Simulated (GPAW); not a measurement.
# Mo2CO2 MXene monolayer: dipole along the normal against field, fitted and tested on a withheld row

System: Mo2CO2 MXene monolayer, 2 O, 2 Mo and 1 C in the cell. Cell as run: a = 3.072, b = 3.072, c = 22.500 Å, angles 90.0, 90.0, 120.0°, 5 atoms. From the study “Screening of a field by Mo2CO2 MXene monolayer”.

Method: GPAW, PAW setups; layer in a repeated cell with vacuum, relaxation of atoms and in-plane cell; induced dipole against applied field (GPAW 26.7.0). Settings shared by all rows: cutoff 500 eV. The layer's cell and atoms come from the relaxation; spin-orbit coupling and temperature are left out.

Computed values, one withheld:

```
field (V/Å)  dipole along the normal (e·Å)
       -0.2                        -0.0498
       -0.1                        -0.0249
      -0.05                        -0.0125
          0                        -0.0005
       0.05                         0.0125
        0.1                              ?
        0.2                         0.0498
        0.3                         0.0747
```

Q: Choose a law, fit it, and give the withheld dipole along the normal (field = 0.1 V/Å).

**Law.** In a weak field the induced dipole is proportional to the field, so the points should lie on a straight line whose intercept is the permanent dipole. In symbols, p = c0 + c1 F, with dipole along the normal in e·Å.

**Fit.** Least squares on 7 rows: the means are 0.0285714 for F and 0.00704286 for the value; the sums about the means are Sxx = 0.179286 and Sxy = 0.0446614. So c1 = Sxy/Sxx = 0.249108 and c0 = 0.00704286 − c1 × 0.0285714 = -7.4502e-5.

```
field (V/Å)  computed       fit  computed − fit
       -0.2   -0.0498  -0.04990         0.00010
       -0.1   -0.0249  -0.02499         0.00009
      -0.05   -0.0125  -0.01253         0.00003
          0   -0.0005  -0.00007        -0.00043
       0.05    0.0125   0.01238         0.00012
        0.2    0.0498   0.04975         0.00005
        0.3    0.0747   0.07466         0.00004
```

The slope, 0.249 e Å²/V, is the response of the cell; times 14.40 eV Å it is a polarisability volume α of 3.59 Å³. Over the cell's area of 8.173 Å², 4πα/A = 5.52 Å, which in a slab model is d (1 − 1/ε).

**Prediction.** At field = 0.1 V/Å the law predicts 0.02484 e·Å. The computed value is 0.0249 e·Å, within one unit of its last digit of the prediction. The row lies between fitted rows, so this is an interpolation. The miss is of the size of the rounding of the printed values.

Measured cost of this study's runs, whether or not they are used above (GPAW, whole script, PBE, Mo2CO2, 5 atoms, k-mesh 12×12, cutoff 500 eV): 8 runs, 54 s to 4 min each, on 1 thread of Arm Neoverse V1, shared host.

[Logs are printed without paths, hosts, clocks, repeated set-up lines and the standing remarks that a program may print on its own settings, such as how far it seeks lower states.]

[Hosts, paths, dates, database ids (printed as entryN), source tags and the programs' standing remarks are cut or masked in the printed files.]
